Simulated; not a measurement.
## What other settings do to the phonons of InH (model cell, started as layered BN type)

Which inputs matter for the phonons of InH (model cell, started as layered BN type), and which break the run?

Calculated with an electronic-structure code; DFT PBE, scalar-relativistic, plane waves, PAW.

The structure was built from a prototype and need not be the compound's stable phase.

**1. The structure**

The structure is hexagonal, space group P6_3/mmc (No. 194). Conventional cell: a = 3.772 Å, b = 3.772 Å, c = 5.891 Å, α = 90.00°, β = 90.00°, γ = 120.00°. Nearest to In lie 3 H at 2.18 Å. H has 3 In at 2.18 Å nearest. Farther neighbours are not listed.

Structure file:

```cif
data_structure
_symmetry_space_group_name_H-M 'P6_3/mmc'
_symmetry_Int_Tables_number 194
_cell_length_a 3.7722
_cell_length_b 3.7722
_cell_length_c 5.8914
_cell_angle_alpha 90.000
_cell_angle_beta 90.000
_cell_angle_gamma 120.000
_cell_volume 72.60
loop_
_atom_site_label
_atom_site_type_symbol
_atom_site_symmetry_multiplicity
_atom_site_Wyckoff_symbol
_atom_site_fract_x
_atom_site_fract_y
_atom_site_fract_z
_atom_site_occupancy
In1 In 2 c 0.33333 0.66667 0.25000 1
H1 H 2 d 0.66667 0.33333 0.25000 1
```

**2. Modes at Γ**

The cell comes from relaxations at this level that are not shown. The zone centre comes first: it holds the modes that light can see, as far as symmetry allows. No field response is asked, since the mesh shows no gap.

File input.yaml:

```yaml
crystal:
  lattice:
    - [3.7721968407, 2.531e-06, 0.0]
    - [-1.8861006122, 3.2668170266, 0.0]
    - [0.0, 0.0, 5.8913884265]
  atoms:
    - { symbol: In, position: [0.3333333333, 0.6666666667, 0.25] }
    - { symbol: In, position: [0.6666666667, 0.3333333333, 0.75] }
    - { symbol: H, position: [0.6666666667, 0.3333333333, 0.25] }
    - { symbol: H, position: [0.3333333333, 0.6666666667, 0.75] }
kpoints:
  mp_grid: { grid: [12, 12, 6] }
hamiltonian:
  xc: pbe
scf:
  occupations: { method: methfessel_paxton, width: 0.15 }
output:
  eigenvalues: true
phonons:
  method: dfpt
```

The run is started by

```console
$ dft run input.yaml --threads 4 --pin off --max-ram 7168MiB --backend cpu --events-out ev --progress --plain --runs-dir out
```

Numbers of over 12 decimals in the logs are rounded to 6 here.

What it wrote:

```text
Engine: dft, aarch64-unknown-linux-gnu
Pseudopotentials: kind: paw
Pseudopotential: In, paw, valence charge 13, recommended cutoff 420 eV (normal), In.paw
Pseudopotential: H, paw, valence charge 1, recommended cutoff 420 eV (normal), H.paw
Functional definition: PBE
  parameter kappa = 0.804
  parameter beta = 0.066725
  exchange = pbe_x(kappa = kappa, mu = beta*pi^2/3)
  correlation = pbe_c(beta = beta)
Crystal: 4 atoms, lattice volume = 72.600 Å³
Basis set: ecut = 420 eV, 1423 PW (Γ), exchange–correlation on 54×54×80 points (8 copies of the dense FFT grid, shifted against one another)
Bands: 18, of which v1, the nominal top of the filled ones, is band 14 counted from 1 (13 counted from 0)
Symmetry: 24 space group operations
k-points: 242 of 864 (irreducible under 2 space group operations, time reversal used)
Non-local potential: In, projectors of the file, l = 0: 2, l = 1: 2, l = 2: 2, l = 3: 2
Non-local potential: H, projectors of the file, l = 0: 2, l = 1: 1
PAW form: soft (Blöchl's): semilocal exchange-correlation on the pseudo side does not see the compensation charge
PAW one-centre angular grid: In, 590 points (default); XC on 64 Gauss nodes
PAW one-centre angular grid: H, 110 points (default); XC on 64 Gauss nodes
Initial density: superposition of atomic densities (neutral atoms: chi_scale 0, normalization atom), corrected by the library's trained network
Initial wavefunctions: pseudopotential atomic-orbital guess
Functional: x = pbe(κ = 0.804, μ = 0.219515), c = pbe(β = 0.066725)
SCF iter   1: F=—  HF=-11225.486927 eV  |F-HF|=—  |Δ(HF+E_count)|=         —  Δρ=2.95e-3  dr2=7.74e-3  ethr=1.77e-3  ⟨swp⟩=5.4  Hψ=20747  notcnv=0
preconditioner: auto → Kerker (q_TF=auto, 2.328 Å⁻¹)  [metal: Δε(μ)=0.034 eV  Ē_g=14.272 eV  σ=0.150 eV  W_gap=0.19  n_scr=22 (ndim 8)  ℏωp=23.1 eV  f_vac=0.000  D(μ)=1.27/eV (n_scr^D=2)]
SCF iter   2: F=—  HF=-11225.484397 eV  |F-HF|=—  |Δ(HF+E_count)|=   2.53e-3  S|Δr|=    0.00e0  Δρ=1.59e-3  dr2=2.91e-3  ethr=2.76e-5  ⟨swp⟩=1.2  Hψ=6535  notcnv=0
SCF iter   3: F=—  HF=-11225.484155 eV  |F-HF|=—  |Δ(HF+E_count)|=   2.42e-4  S|Δr|=    0.00e0  Δρ=7.53e-4  dr2=3.33e-4  ethr=1.04e-5  ⟨swp⟩=2.9  Hψ=7821  notcnv=0
SCF iter   4: F=—  HF=-11225.484112 eV  |F-HF|=—  |Δ(HF+E_count)|=   4.34e-5  S|Δr|=    0.00e0  Δρ=3.35e-4  dr2=8.85e-5  ethr=1.19e-6  ⟨swp⟩=2.0  Hψ=7696  notcnv=0
SCF iter   5: F=—  HF=-11225.484154 eV  |F-HF|=—  |Δ(HF+E_count)|=   4.22e-5  S|Δr|=    0.00e0  Δρ=1.87e-4  dr2=1.60e-5  ethr=3.16e-7  ⟨swp⟩=2.0  Hψ=7696  notcnv=0
SCF iter   6: F=—  HF=-11225.484149 eV  |F-HF|=—  |Δ(HF+E_count)|=   4.66e-6  S|Δr|=    0.00e0  Δρ=1.67e-5  dr2=3.10e-7  ethr=5.70e-8  ⟨swp⟩=2.0  Hψ=7631  notcnv=0
SCF iter   7: F=—  HF=-11225.484150 eV  |F-HF|=—  |Δ(HF+E_count)|=   3.56e-7  S|Δr|=    0.00e0  Δρ=1.75e-5  dr2=1.44e-7  ethr=1.11e-9  ⟨swp⟩=2.0  Hψ=7716  notcnv=0
SCF iter   8: F=—  HF=-11225.484150 eV  |F-HF|=—  |Δ(HF+E_count)|=   5.93e-8  S|Δr|=    0.00e0  Δρ=5.52e-6  dr2=1.47e-8  ethr=5.13e-10  ⟨swp⟩=2.0  Hψ=6726  notcnv=0
SCF iter   9: F=—  HF=-11225.484150 eV  |F-HF|=—  |Δ(HF+E_count)|=   6.88e-9  S|Δr|=    0.00e0  Δρ=4.76e-7  dr2=1.31e-10  ethr=5.24e-11  ⟨swp⟩=2.0  Hψ=7410  notcnv=0
SCF iter  10: F=-11225.484150 eV  HF=-11225.484150 eV  |F-HF|=5.46e-12  |Δ(HF+E_count)|=  2.36e-11  S|Δr|=    0.00e0  Δρ=4.80e-8  dr2=1.73e-12  ethr=1.00e-12  ⟨swp⟩=4.5  Hψ=21399  notcnv=0
SCF 1 converged in 10 iterations: F = -11225.484150 eV  dr2 = 1.73e-12
  greatest PAW one-centre occupation: 0.983 electrons in one spin orbital (limit 2), on the In atom at site 1 (counted from 0), in its partial waves of l = 2
DFPT response loops at Γ: preconditioner auto → Kerker (q_TF=auto, 2.328 Å⁻¹) (partly filled bands, converged f_vac=0.000); β = 1.00, the filter's whole step (`scf.mixing.beta` (0.50) is not read by the response loops under this deck's `scf.mixing.preconditioner`; to damp them name `kerker` or `kerker_dos`, under which they read `scf.mixing.beta`, and type it under 1.00, their step now; both keys bind the ground state too); Broyden in place of MSR1
SCF converged after 10 iterations
Stability not checked: this state was not tested for a lower state beside it, because cold or Methfessel-Paxton smearing, or corrected tetrahedra, fill the levels in a way that the test cannot read (fill_not_monotonic; see scf.lower_state_search)
Free energy (F): -11225.484150 eV
Harris-Foulkes:  -11225.484150 eV  (|F-HF|=5.46e-12)
Internal energy: -11225.484217 eV  (E = F + TS)
E sigma→0 (E₀):  -11225.484166 eV
Entropy (-TS):   0.000067 eV (0.017 meV/atom)
Fermi energy:    6.977502 eV
--- Per-component energies (eV) ---
  E_band       = -126.564245
  E_kinetic    = 505.646850
  E_local      = -2498.424857  (includes V_loc(G=0)·N_el)
  E_nonlocal   = 734.854788
  E_hartree    = 974.550112
  E_xc         = -448.454012
  E_vxc        = -221.019376  (∫ρ·V_xc dr)
  E_paw        = -8303.801074  (= ΣΔE_a)
  E_vpaw       = -596.719932  (= ΣTr[D̂ρ^β])
  E_aug_tail   = -0.001948  (compensation charges beyond the density's cutoff)
  E_ewald      = -2189.854077
  E_smearing   = 0.000067  (= −TS)
  E_closure    = -0.000000  (closes the sum)
  Σ components = -11225.484150   (vs F -11225.484150, Δ=0.00e0)
--- Band table (eV; the first three rows and the last of 242) ---
  k-point 0: bands = [... 10 lower, -2.3091, 0.7474, 4.5043, 9.6575, 9.9906, 12.1925, 12.1925, 14.0152]
  k-point 1: bands = [... 10 lower, -2.1916, 0.3134, 5.1571, 9.7403, 9.8259, 12.3024, 12.3024, 13.9124]
  k-point 2: bands = [... 10 lower, -1.8407, -0.5040, 6.5922, 9.2941, 10.0193, 12.0388, 12.6174, 12.6174]
  k-point 241: bands = [... 10 lower, 1.1743, 1.1743, 4.4571, 4.4571, 7.4482, 7.4482, 10.5941, 10.5941]
--- Phonons (Γ-DFPT): 4 representative perturbations + reference, on 242 of 864 k-points (Σ response iterations 14) ---
  k mesh reduced under 2 symmetry operations, with k and −k counted as one. Each operation leaves every solved perturbation unchanged. A smaller set is not used because it would not reduce the number of displacements times k-points to solve
  ASR residual: 6.733e-6 → 0.000e0 eV/Å²; symmetrization residual: 3.953e-5 eV/Å²
  ASR residual per site (eV/Å²): 2.72e-6 2.72e-6 6.73e-6 6.73e-6
  Γ frequencies (cm⁻¹): -851.15 -206.61 -64.39 -64.39 0.00 0.00 0.00 66.17 424.61 424.61 487.95 487.95
  non-analytic LO–TO correction: not included (Born effective charges unavailable; polar crystals: no LO–TO splitting at Γ)
```

Wall time 36 s (4 threads of Arm Neoverse V2, shared host); peak memory 1.3 GiB.

The column dr2 measures how far the density is from self-consistency, as an energy; F and HF (Harris–Foulkes) agree once it is small.

Numbers from this step:

```yaml
volume_per_atom: 18.15 Å³
gap_on_the_k_mesh: 0 eV
sum_rule_residual_before_enforcement: 6.73e-6 eV/Å²
point_group: 6/mmm
highest_optical_mode_at_the_zone_centre_no_lo_to_term: 487.9 cm⁻¹
lowest_optical_zone_centre_mode: -851.1 cm⁻¹
```

Patterns of degenerate modes are one choice out of their space. Modes at Γ, with each element's share of the kinetic energy (negative means imaginary):

```csv
mode,frequency (cm⁻¹),symmetry,In %,H %
1,-851.1,B1g,0,100
2,-206.6,A2u,1,99
3,-64.4,E2g,96,4
4,-64.4,E2g,96,4
5,0.0,acoustic,99,1
6,0.0,acoustic,99,1
7,0.0,acoustic,99,1
8,66.2,B1g,100,0
9,424.6,E2g,4,96
10,424.6,E2g,4,96
11,487.9,E1u,1,99
12,487.9,E1u,1,99
```

Displacements in mode 1 (-851.1 cm⁻¹), the largest set to 1:
```
In1  0.00  0.00 -0.01
In2  0.00  0.00  0.01
H3   0.00  0.00  1.00
H4   0.00  0.00 -1.00
```

Displacements in mode 9 (424.6 cm⁻¹), the largest set to 1:
```
In1  0.02  0.00  0.00
In2 -0.02  0.00  0.00
H3  -1.00  0.00  0.00
H4   1.00  0.00  0.00
```

Before it was imposed, the acoustic sum rule was missed by 6.7e-6 eV/Å². Small misses are needed for a sound result but don't prove that mesh and cutoff are converged. The lowest optical mode is imaginary, 851.1i cm⁻¹, so the energy falls along it.

**3. Phonons on a q mesh**

The mesh has a single point along some directions, so zone-edge points there are not solved. Linear response on a 2×2×1 q mesh gives force constants as far as a supercell of that size would.

Edit input.yaml of step 2 so:

```diff
@@ -20 +20,9 @@
   method: dfpt
+  qmesh: [2, 2, 1]
+  temperatures: { t_max: 1000, t_step: 50 }
+  qpath:
+    path:
+      - [[0.0, 0.0, 0.0], [0.5, 0.0, 0.0], [0.33333333, 0.33333333, 0.0], [0.0, 0.0, 0.0], [0.0, 0.0, 0.5], [0.5, 0.0, 0.5], [0.33333333, 0.33333333, 0.5], [0.0, 0.0, 0.5]]
+      - [[0.5, 0.0, 0.5], [0.5, 0.0, 0.0]]
+      - [[0.33333333, 0.33333333, 0.5], [0.33333333, 0.33333333, 0.0]]
+    npoints: 10
```

What it wrote:

```text
[...]
Crystal: 4 atoms, lattice volume = 72.600 Å³
Basis set: ecut = 420 eV, 1423 PW (Γ), exchange–correlation on 54×54×80 points (8 copies of the dense FFT grid, shifted against one another)
Bands: 18, of which v1, the nominal top of the filled ones, is band 14 counted from 1 (13 counted from 0)
Symmetry: 24 space group operations
k-points: 76 of 864
[...]
SCF iter   1: F=—  HF=-11225.486918 eV  |F-HF|=—  |Δ(HF+E_count)|=         —  Δρ=2.94e-3  dr2=7.72e-3  ethr=1.77e-3  ⟨swp⟩=5.5  Hψ=6514  notcnv=0
[...]
SCF iter  10: F=-11225.484150 eV  HF=-11225.484150 eV  |F-HF|=1.82e-12  |Δ(HF+E_count)|=  1.13e-10  S|Δr|=    0.00e0  Δρ=4.86e-8  dr2=1.79e-12  ethr=1.00e-12  ⟨swp⟩=4.7  Hψ=6779  notcnv=0
SCF 1 converged in 10 iterations: F = -11225.484150 eV  dr2 = 1.79e-12
[...]
phonons: the bands overlap, so this run is a metal and interpolates without the dipole-dipole term. If the crystal is really an insulator or semiconductor, its LO-TO splitting is missing
NSCF: frozen V_eff on 76 k-points
[...]
DFPT response loops at q = (0, 0, 0) (fractional): preconditioner auto → Kerker (q_TF=auto, 2.328 Å⁻¹) (partly filled bands, converged f_vac=0.000); β = 1.00, the filter's whole step (`scf.mixing.beta` (0.50) is not read by the response loops under this deck's `scf.mixing.preconditioner`; to damp them name `kerker` or `kerker_dos`, under which they read `scf.mixing.beta`, and type it under 1.00, their step now; both keys bind the ground state too); Broyden in place of MSR1
[...]
SCF converged after 10 iterations
[...]
Free energy (F): -11225.484150 eV
[...]
Internal energy: -11225.484217 eV  (E = F + TS)
E sigma→0 (E₀):  -11225.484166 eV
Entropy (-TS):   0.000067 eV (0.017 meV/atom)
Fermi energy:    6.977502 eV
[...]
--- Band table (eV; the first three rows and the last of 76) ---
  k-point 0: bands = [... 10 lower, -2.3091, 0.7474, 4.5043, 9.6575, 9.9906, 12.1925, 12.1925, 14.0152]
  k-point 1: bands = [... 10 lower, -2.1916, 0.3134, 5.1571, 9.7403, 9.8259, 12.3024, 12.3024, 13.9124]
  k-point 2: bands = [... 10 lower, -1.8407, -0.5040, 6.5922, 9.2941, 10.0193, 12.0388, 12.6174, 12.6174]
  k-point 75: bands = [... 10 lower, 2.1549, 2.1549, 3.4988, 3.4988, 6.5611, 6.5611, 11.0279, 11.0279]
--- Phonons (Γ-DFPT): 4 representative perturbations + reference (Σ response iterations 14) ---
  ASR residual: 7.276e-6 → 0.000e0 eV/Å²; symmetrization residual: 1.522e-6 eV/Å²
  ASR residual per site (eV/Å²): 7.27e-6 7.27e-6 7.28e-6 7.28e-6
[...]
--- Phonons (arbitrary-q DFPT): 2 irreducible q on the 2×2×1 mesh ---
  q = [0.0000, 0.0000, 0.0000] (star 1, of the zone-centre solve; hermiticity 2.15e-6, symmetrization 1.05e-7): -851.15 -206.61 -64.39 -64.39 0.00 0.00 0.00 66.17 424.61 424.61 487.95 487.95
  q = [0.0000, -0.5000, 0.0000] (star 3, 6 solved perturbations in 1528 linear systems a pass and spin channel, the states on 296 of 864 k-point pairs; hermiticity 5.33e-7, symmetrization 1.47e-7): -922.08 -700.01 -280.11 -277.26 -265.80 -67.40 18.22 52.23 89.90 92.33 150.08 251.93
  sum rule: each row above includes the acoustic sum rule's correction from the zone centre's row sums; it moved no ω² by more than (1.40 cm⁻¹)²
  mesh force constants: q→R imaginary residual 1.33e-17; ASR residual 7.276e-6 → 0.000e0 eV/Å²; symmetrization residual 1.332e-15 eV/Å²
  interpolated dispersion: 93 rows × 12 modes
  density of states and harmonic sums: on the 20×20×11 q-mesh, interpolated from the force constants of a 2×2×1 supercell (no non-analytic term)
  largest difference from the sums on the solved wave vectors: F 1.44e-1 eV, S 1.64e-4 and C_V 6.44e-5 eV/K
  zero-point energy: 0.046118 eV/cell   skipped modes (ω ≤ 0): 1583, of them read as no rigid motion or as one in doubt: 1580 (5.997e0 modes/cell left out, lowest -922.08 cm⁻¹)   left out of the sums: 5.00e-1 of the cell's modes: C_V's classical limit lies that fraction below 3 k_B per atom; for a crystal, a wire or a layer, F and S can be off by more, and a phonons.interpolated_qmesh denser along its periods is the remedy for the sampling
```

Elapsed: 76 s, on 4 threads; peak memory 1.2 GiB.

This step gave:

| Item | Value |
| --- | --- |
| sum-rule residual before enforcement | 7.28e-6 eV/Å² |
| lowest mode on the q mesh (acoustic modes at Γ apart) | -922.1 cm⁻¹ |
| highest frequency at a solved wavevector (no LO-TO term at Γ) | 487.9 cm⁻¹ |

Frequencies (cm⁻¹) solved at each irreducible wavevector; negative means imaginary. Frequencies by wavevector, by row:

```csv
q in reciprocal lattice units,star,mode 1,mode 2,mode 3,mode 4,mode 10,mode 11,mode 12
0 0 0,1,-851.1,-206.6,-64.4,-64.4,424.6,487.9,487.9
0 -0.5 0,3,-922.1,-700,-280.1,-277.3,92.3,150.1,251.9
```

Symmetry leaves 2 wavevectors to solve. The lowest mode among them, the acoustic zeros apart, lies at q = (0, -0.5, 0) and is imaginary, 922.1i cm⁻¹, so the energy falls along it.

**4. Test: Raman by displacements**

The change under test: Raman by displacements. Against the base run the input also has a cap on SCF iterations.

input.yaml, the sections that differ from step 3:

```yaml
scf:
  occupations: { method: methfessel_paxton, width: 0.15 }
  max_iter: 80
phonons:
  method: fd
  supercell: [1, 1, 1]
  raman: true
# crystal, kpoints, hamiltonian, output: as in step 3
```

What it wrote:

```text
Error: invalid value for `phonons.raman`: set with method: fd — Raman tensors are formed of the response to a field inside a basis, which finite displacements do not solve; remove raman or use method: dfpt
```

Wall time 0.01 s (4 threads); peak memory 0.15 GiB.

The input was rejected at the start.

The program's message: “Error: invalid value for `phonons.raman`: set with method: fd — Raman tensors are formed of the response to a field inside a basis, which finite displacements do not solve; remove raman or use method: …”

The fault put into the input: Raman tensors asked of finite displacements.

**5. Test: first element's mass doubled**

The change under test: first element's mass doubled. Force constants stay, and frequencies scale with the masses.

input.yaml, the sections that differ from step 4:

```yaml
scf:
  occupations: { method: methfessel_paxton, width: 0.15 }
phonons:
  method: dfpt
  qmesh: [2, 2, 1]
  temperatures: { t_max: 1000, t_step: 50 }
  qpath:
    path:
      - [[0.0, 0.0, 0.0], [0.5, 0.0, 0.0], [0.33333333, 0.33333333, 0.0], [0.0, 0.0, 0.0], [0.0, 0.0, 0.5], [0.5, 0.0, 0.5], [0.33333333, 0.33333333, 0.5], [0.0, 0.0, 0.5]]
      - [[0.5, 0.0, 0.5], [0.5, 0.0, 0.0]]
      - [[0.33333333, 0.33333333, 0.5], [0.33333333, 0.33333333, 0.0]]
    npoints: 10
  masses: [{ species: In, mass: 229.636 }]
# crystal, kpoints, hamiltonian, output: as in step 4
```

What it wrote:

```text
Engine: dft, aarch64-unknown-linux-gnu
Pseudopotentials: kind: paw
Pseudopotential: In, paw, valence charge 13, recommended cutoff 420 eV (normal), In.paw
Pseudopotential: H, paw, valence charge 1, recommended cutoff 420 eV (normal), H.paw
Functional definition: PBE
  parameter kappa = 0.804
  parameter beta = 0.066725
  exchange = pbe_x(kappa = kappa, mu = beta*pi^2/3)
  correlation = pbe_c(beta = beta)
Crystal: 4 atoms, lattice volume = 72.600 Å³
Basis set: ecut = 420 eV, 1423 PW (Γ), exchange–correlation on 54×54×80 points (8 copies of the dense FFT grid, shifted against one another)
Bands: 18, of which v1, the nominal top of the filled ones, is band 14 counted from 1 (13 counted from 0)
Symmetry: 24 space group operations
k-points: 76 of 864
Non-local potential: In, projectors of the file, l = 0: 2, l = 1: 2, l = 2: 2, l = 3: 2
Non-local potential: H, projectors of the file, l = 0: 2, l = 1: 1
PAW form: soft (Blöchl's): semilocal exchange-correlation on the pseudo side does not see the compensation charge
PAW one-centre angular grid: In, 590 points (default); XC on 64 Gauss nodes
PAW one-centre angular grid: H, 110 points (default); XC on 64 Gauss nodes
Initial density: superposition of atomic densities (neutral atoms: chi_scale 0, normalization atom), corrected by the library's trained network
Initial wavefunctions: pseudopotential atomic-orbital guess
Functional: x = pbe(κ = 0.804, μ = 0.219515), c = pbe(β = 0.066725)
SCF iter   1: F=—  HF=-11225.486918 eV  |F-HF|=—  |Δ(HF+E_count)|=         —  Δρ=2.94e-3  dr2=7.72e-3  ethr=1.77e-3  ⟨swp⟩=5.5  Hψ=6514  notcnv=0
preconditioner: auto → Kerker (q_TF=auto, 2.328 Å⁻¹)  [metal: Δε(μ)=0.034 eV  Ē_g=14.272 eV  σ=0.150 eV  W_gap=0.19  n_scr=22 (ndim 8)  ℏωp=23.1 eV  f_vac=0.000  D(μ)=1.27/eV (n_scr^D=2)]
SCF iter   2: F=—  HF=-11225.484397 eV  |F-HF|=—  |Δ(HF+E_count)|=   2.52e-3  S|Δr|=    0.00e0  Δρ=1.59e-3  dr2=2.91e-3  ethr=2.76e-5  ⟨swp⟩=1.3  Hψ=2083  notcnv=0
SCF iter   3: F=—  HF=-11225.484153 eV  |F-HF|=—  |Δ(HF+E_count)|=   2.43e-4  S|Δr|=    0.00e0  Δρ=7.49e-4  dr2=3.29e-4  ethr=1.04e-5  ⟨swp⟩=2.8  Hψ=2449  notcnv=0
SCF iter   4: F=—  HF=-11225.484111 eV  |F-HF|=—  |Δ(HF+E_count)|=   4.18e-5  S|Δr|=    0.00e0  Δρ=3.33e-4  dr2=8.78e-5  ethr=1.17e-6  ⟨swp⟩=2.0  Hψ=2408  notcnv=0
SCF iter   5: F=—  HF=-11225.484154 eV  |F-HF|=—  |Δ(HF+E_count)|=   4.26e-5  S|Δr|=    0.00e0  Δρ=1.86e-4  dr2=1.58e-5  ethr=3.14e-7  ⟨swp⟩=2.0  Hψ=2408  notcnv=0
SCF iter   6: F=—  HF=-11225.484150 eV  |F-HF|=—  |Δ(HF+E_count)|=   4.27e-6  S|Δr|=    0.00e0  Δρ=1.66e-5  dr2=3.08e-7  ethr=5.63e-8  ⟨swp⟩=2.0  Hψ=2384  notcnv=0
SCF iter   7: F=—  HF=-11225.484150 eV  |F-HF|=—  |Δ(HF+E_count)|=   3.90e-8  S|Δr|=    0.00e0  Δρ=1.77e-5  dr2=1.46e-7  ethr=1.10e-9  ⟨swp⟩=2.0  Hψ=2415  notcnv=0
SCF iter   8: F=—  HF=-11225.484150 eV  |F-HF|=—  |Δ(HF+E_count)|=   6.07e-8  S|Δr|=    0.00e0  Δρ=5.44e-6  dr2=1.42e-8  ethr=5.20e-10  ⟨swp⟩=2.0  Hψ=2106  notcnv=0
SCF iter   9: F=—  HF=-11225.484150 eV  |F-HF|=—  |Δ(HF+E_count)|=   6.66e-9  S|Δr|=    0.00e0  Δρ=4.46e-7  dr2=1.18e-10  ethr=5.06e-11  ⟨swp⟩=2.0  Hψ=2317  notcnv=0
SCF iter  10: F=-11225.484150 eV  HF=-11225.484150 eV  |F-HF|=1.82e-12  |Δ(HF+E_count)|=  1.13e-10  S|Δr|=    0.00e0  Δρ=4.86e-8  dr2=1.79e-12  ethr=1.00e-12  ⟨swp⟩=4.7  Hψ=6779  notcnv=0
SCF 1 converged in 10 iterations: F = -11225.484150 eV  dr2 = 1.79e-12
[...]
phonons: the bands overlap, so this run is a metal and interpolates without the dipole-dipole term. If the crystal is really an insulator or semiconductor, its LO-TO splitting is missing
NSCF: frozen V_eff on 76 k-points
NSCF: frozen V_eff on 296 k-points
DFPT response loops at q = (0, 0, 0) (fractional): preconditioner auto → Kerker (q_TF=auto, 2.328 Å⁻¹) (partly filled bands, converged f_vac=0.000); β = 1.00, the filter's whole step (`scf.mixing.beta` (0.50) is not read by the response loops under this deck's `scf.mixing.preconditioner`; to damp them name `kerker` or `kerker_dos`, under which they read `scf.mixing.beta`, and type it under 1.00, their step now; both keys bind the ground state too); Broyden in place of MSR1
NSCF: frozen V_eff on 592 k-points
DFPT response loops at q = (0, -0.5, 0) (fractional): mixed as the last ones told, above
```

Wall time 60 s (4 threads); peak memory 1.2 GiB.

The run was cut off at the time limit after its SCF cycle had converged; no result of it is taken.

The program's message: “Warning: RAYON”

(Part 1 of 2 ends here.)

[Logs are printed without paths, hosts, clocks, repeated set-up lines and the standing remarks that a program may print on its own settings, such as how far it seeks lower states.]

[Hosts, paths, dates, database ids (printed as entryN), source tags and the programs' standing remarks are cut or masked in the printed files.]
